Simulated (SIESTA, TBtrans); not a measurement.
# Green-function transport: 3 atomic layers of Si(001) between CoSi2(001) leads (relaxed at zero bias, lead layers held), part 2 of 2

A study of how the conductance of 3 atomic layers of Si(001) between CoSi2(001) leads (relaxed at zero bias, lead layers held) changes with the level of theory. The current runs along the third cell vector; the first and last atoms are layers of the leads.

SIESTA 5.4.2 and TBtrans 5.4.2; PBE, numerical atomic orbitals (DZP), PseudoDojo norm-conserving files converted to PSML; other levels are named step by step (the session's first sound run).

So far, conductance (G₀): step 5 (transmission at zero bias, case PBE, DZP, periodic) 0.460. Also open channels of the lead: step 5 1.54.

**6. Self-consistent junction, 0 V, case basis SZP**

This step: PBE, numerical atomic orbitals (SZP), PseudoDojo norm-conserving files converted to PSML; periodic run of the junction (SIESTA 5.4.2).

Changed here: basis SZP. A smaller basis is cheaper as a rule and a larger one more complete; the conductance shows what that is worth. The electrode was run again at this level first.

The input, DEV.fdf:

```
SystemLabel DEV
NumberOfAtoms 41
NumberOfSpecies 2
%block ChemicalSpeciesLabel
  1 27 Co
  2 14 Si
%endblock ChemicalSpeciesLabel
LatticeConstant 1.0 Ang
%block LatticeVectors
  3.818377 0.000000 0.000000
  0.000000 3.818377 0.000000
  0.000000 0.000000 38.066500
%endblock LatticeVectors
AtomicCoordinatesFormat Ang
%block AtomicCoordinatesAndAtomicSpecies
  0.000000 0.000000 0.675000 1
  1.909188 0.000000 2.025000 2
  0.000000 1.909188 2.025000 2
  1.909188 1.909188 3.375000 1
  1.909188 0.000000 4.725000 2
  0.000000 1.909188 4.725000 2
  0.000000 0.000000 6.075000 1
  1.909188 0.000000 7.425000 2
  0.000000 1.909188 7.425000 2
  1.909188 1.909188 8.775000 1
  1.909188 0.000000 10.125000 2
  0.000000 1.909188 10.125000 2
  -0.000000 -0.000000 11.445990 1
  1.909188 0.000000 12.721424 2
  0.000000 1.909188 12.752977 2
  1.909188 1.909188 14.138541 1
  1.909188 0.000000 15.305906 2
  0.000000 1.909188 15.447723 2
  -0.000000 -0.000001 16.961652 2
  1.909188 -0.000000 18.358370 2
  1.909189 1.909188 19.753481 2
  1.909188 -0.000000 21.408573 2
  0.000002 1.909188 21.266208 2
  -0.000000 -0.000000 22.577133 1
  1.909188 -0.000000 24.000338 2
  -0.000000 1.909188 23.964943 2
  1.909189 1.909188 25.277986 1
  1.909188 -0.000000 26.622384 2
  -0.000000 1.909188 26.611834 2
  0.000000 0.000000 27.941500 1
  1.909188 0.000000 29.291500 2
  0.000000 1.909188 29.291500 2
  1.909188 1.909188 30.641500 1
  1.909188 0.000000 31.991500 2
  0.000000 1.909188 31.991500 2
  0.000000 0.000000 33.341500 1
  1.909188 0.000000 34.691500 2
  0.000000 1.909188 34.691500 2
  1.909188 1.909188 36.041500 1
  1.909188 0.000000 37.391500 2
  0.000000 1.909188 37.391500 2
%endblock AtomicCoordinatesAndAtomicSpecies
XC.Functional GGA
XC.Authors PBE
PAO.BasisSize SZP
PAO.EnergyShift 0.01 Ry
PAO.SplitNorm 0.15
Mesh.Cutoff 300 Ry
ElectronicTemperature 300 K
Spin non-polarized
MaxSCFIterations 200
SCF.MustConverge true
SCF.DM.Tolerance 0.0001
SCF.H.Tolerance 0.001 eV
SCF.Mixer.Method Pulay
SCF.Mixer.Weight 0.05
SCF.Mixer.History 10
WriteMullikenPop 1
%block kgrid.MonkhorstPack
  8 0 0 0.0
  0 8 0 0.0
  0 0 2 0.0
%endblock kgrid.MonkhorstPack
%block TS.Elecs
  Left
  Right
%endblock TS.Elecs
%block TS.Elec.Left
  HS ELEC.TSHS
  DM-init bulk
  chemical-potential Left
  semi-inf-direction -A3
  electrode-position 1
  bulk true
  Eta 0.0001 eV
  Out-of-core true
  tbt.Out-of-core false
%endblock TS.Elec.Left
%block TS.Elec.Right
  HS ELEC.TSHS
  DM-init bulk
  chemical-potential Right
  semi-inf-direction +A3
  electrode-position end -1
  bulk true
  Eta 0.0001 eV
  Out-of-core true
  tbt.Out-of-core false
%endblock TS.Elec.Right
%block TS.ChemPots
  Left
  Right
%endblock TS.ChemPots
%block TS.ChemPot.Left
  mu V/2
  contour.eq
    begin
      C-Left
      T-Left
    end
%endblock TS.ChemPot.Left
%block TS.Contour.C-Left
  part circle
  from -120.0 eV + V/2 to -10 kT + V/2
  points 40
  method g-legendre
%endblock TS.Contour.C-Left
%block TS.Contour.T-Left
  part tail
  from prev to inf
  points 10
  method g-fermi
%endblock TS.Contour.T-Left
%block TS.ChemPot.Right
  mu -V/2
  contour.eq
    begin
      C-Right
      T-Right
    end
%endblock TS.ChemPot.Right
%block TS.Contour.C-Right
  part circle
  from -120.0 eV - V/2 to -10 kT - V/2
  points 40
  method g-legendre
%endblock TS.Contour.C-Right
%block TS.Contour.T-Right
  part tail
  from prev to inf
  points 10
  method g-fermi
%endblock TS.Contour.T-Right
TS.Elecs.Neglect.Principal true
TS.Contours.Eq.Pole 2.5 eV
%block TS.Contours.nEq
  neq
%endblock TS.Contours.nEq
%block TS.Contour.nEq.neq
  part line
  from -|V|/2 - 5 kT to |V|/2 + 5 kT
  delta 0.02 eV
  method mid-rule
%endblock TS.Contour.nEq.neq
Diag.ParallelOverK true
SaveElectrostaticPotential true
DM.UseSaveDM true
SolutionMethod diagon
TS.HS.Save true
```

Launch:

```bash
OMP_NUM_THREADS=1 mpirun -n 4 siesta DEV.fdf > szp.scf0.out
```

The job ended after 3.4 min (4 MPI ranks of Arm Neoverse V1, shared host; peak memory 1.4 GiB).

Numbers from this step:

```yaml
free_energy: -53298.2576 eV
fermi_energy: -4.575 eV
orbitals: 417
lead_step: -0.03906 eV
```

Counted from each run's Fermi level, the end layer's on-site energies lie 0.039 eV from those of the bulk electrode, a small step on average. The largest force on an atom between the electrode layers is 0.66 eV/Å.

**7. Transmission at zero bias, case basis SZP**

This step: PBE, numerical atomic orbitals (SZP), PseudoDojo norm-conserving files converted to PSML; Hamiltonian of the periodic cell between leads' self-energies (TBtrans 5.4.2).

The input, TBT.fdf:

```
TS.Voltage 0 eV
TBT.HS DEV.TSHS
%block TBT.k
  14 0 0 0.0
  0 14 0 0.0
  0 0 1 0.0
%endblock TBT.k
%block TBT.Contour.line
  from -1.02 eV to 1.02 eV
  delta 0.04 eV
  method mid-rule
%endblock TBT.Contour.line
TBT.T.Bulk true
TBT.DOS.Gf true
TBT.T.Eig 0
TBT.Elecs.Eta 0.0001 eV
%include DEV.fdf
```

Launch:

```bash
OMP_NUM_THREADS=1 mpirun -n 4 tbtrans TBT.fdf > szp.tbt0.out
```

Wall time 3.7 min (4 MPI ranks); peak memory 0.25 GiB.

This step gave:

```
transmission at the Fermi level : 0.4775
conductance                     : 0.4557 G₀
conductance per area            : 2.42e14 S/m²
```

One spin. Table of transmission by energy, zero at the Fermi level:

| energy (eV) | transmission |
| --- | --- |
| -1.000 | 0.471 |
| -0.960 | 0.487 |
| -0.920 | 0.486 |
| -0.880 | 0.460 |
| -0.800 | 0.440 |
| -0.720 | 0.399 |
| -0.640 | 0.391 |
| -0.600 | 0.431 |
| -0.520 | 0.473 |
| -0.440 | 0.503 |
| -0.360 | 0.521 |
| -0.320 | 0.515 |
| -0.240 | 0.496 |
| -0.160 | 0.450 |
| -0.120 | 0.444 |
| -0.040 | 0.465 |
| 0.000 | 0.478 |
| 0.040 | 0.436 |
| 0.120 | 0.398 |
| 0.160 | 0.395 |
| 0.240 | 0.342 |
| 0.320 | 0.340 |
| 0.360 | 0.335 |
| 0.440 | 0.303 |
| 0.520 | 0.316 |
| 0.600 | 0.296 |
| 0.640 | 0.276 |
| 0.720 | 0.274 |
| 0.800 | 0.268 |
| 0.880 | 0.255 |
| 0.920 | 0.241 |
| 1.000 | 0.222 |

The conductance is 0.456 G0, 1.0 % under that of the case PBE, DZP, periodic. Per area that is a resistance of 0.00413 Ω µm², or 2.88 fΩ m² once the contact resistance of the lead's 1.511 channels (thermal mean) is taken off.

**8. Levels compared**

This step: transmission of one junction over levels of basis, functional and code, with cost (SIESTA post-processed).

The levels are set side by side. They share one geometry, unless a row names other leads, so they differ by the settings that each row names.

Times from shared hosts. Ladder, by row:

| level | program | T at E_F, sum over listed spins | conductance (G0) | r.m.s. of T(E) from the first row | core-minutes, all zero-bias steps |
| --- | --- | --- | --- | --- | --- |
| PBE, DZP, periodic | TBtrans | 0.4723 | 0.4604 | 0 | 82.08 |
| basis SZP | TBtrans | 0.4775 | 0.4557 | 0.02285 | 30.11 |

1e-10 stands for smaller values and for energies where a level's lead has no channel. The transmission by energy, zero at the Fermi level:

| energy (eV) | PBE, DZP, periodic | basis SZP |
| --- | --- | --- |
| -1.000 | 0.526 | 0.471 |
| -0.920 | 0.471 | 0.486 |
| -0.880 | 0.458 | 0.460 |
| -0.800 | 0.422 | 0.440 |
| -0.720 | 0.410 | 0.399 |
| -0.640 | 0.454 | 0.391 |
| -0.600 | 0.444 | 0.431 |
| -0.520 | 0.502 | 0.473 |
| -0.440 | 0.517 | 0.503 |
| -0.400 | 0.528 | 0.509 |
| -0.360 | 0.508 | 0.521 |
| -0.320 | 0.518 | 0.515 |
| -0.240 | 0.496 | 0.496 |
| -0.160 | 0.461 | 0.450 |
| -0.120 | 0.453 | 0.444 |
| -0.040 | 0.476 | 0.465 |
| 0.000 | 0.472 | 0.478 |
| 0.040 | 0.445 | 0.436 |
| 0.120 | 0.419 | 0.398 |
| 0.160 | 0.412 | 0.395 |
| 0.240 | 0.364 | 0.342 |
| 0.320 | 0.356 | 0.340 |
| 0.360 | 0.352 | 0.335 |
| 0.440 | 0.328 | 0.303 |
| 0.520 | 0.343 | 0.316 |
| 0.600 | 0.290 | 0.296 |
| 0.640 | 0.287 | 0.276 |
| 0.720 | 0.285 | 0.274 |
| 0.800 | 0.272 | 0.268 |
| 0.880 | 0.243 | 0.255 |
| 0.920 | 0.229 | 0.241 |
| 1.000 | 0.242 | 0.222 |

**9. Outcome**

- conductance, PBE, DZP, periodic: 0.460 G₀
- conductance, basis SZP: 0.456 G₀
- largest force component left on a free atom in the relaxation shown, at its settings: 0.0641 eV/Å

What this shows: The conductance is 0.460 G0 by PBE, DZP, periodic and spans 0.456 (basis SZP) to 0.460 G0 (PBE, DZP, periodic) over the 2 levels of the ladder counted here; side tests aren't counted. So the choice hardly matters here. In the case PBE, DZP, periodic the junction passes 30 % of what the lead's channels allow. Among rungs that give a conductance the cost spans 30 to 82 core-minutes on shared hosts, where costs within about 30 % count as alike and the number of cycles enters too; among the ladder's rungs the cheapest within 10 % of the conductance by PBE, DZP, periodic is basis SZP, a match at the Fermi level that need not hold over the whole curve. The transverse mesh and the energy step were not refined, so the conductance is not shown to be converged. The film is strained to the lead's lattice, with one termination and registry. Of the session's 8 records, 1 is not shown: repeated electrode runs and relaxations, cycles of the same form as earlier ones, some side tests of settings, or summaries that rest on unsound runs.

[Logs are printed without paths, hosts, clocks, repeated set-up lines and the standing remarks that a program may print on its own settings, such as how far it seeks lower states.]

[Hosts, paths, dates, database ids (printed as entryN), source tags and the programs' standing remarks are cut or masked in the printed files.]
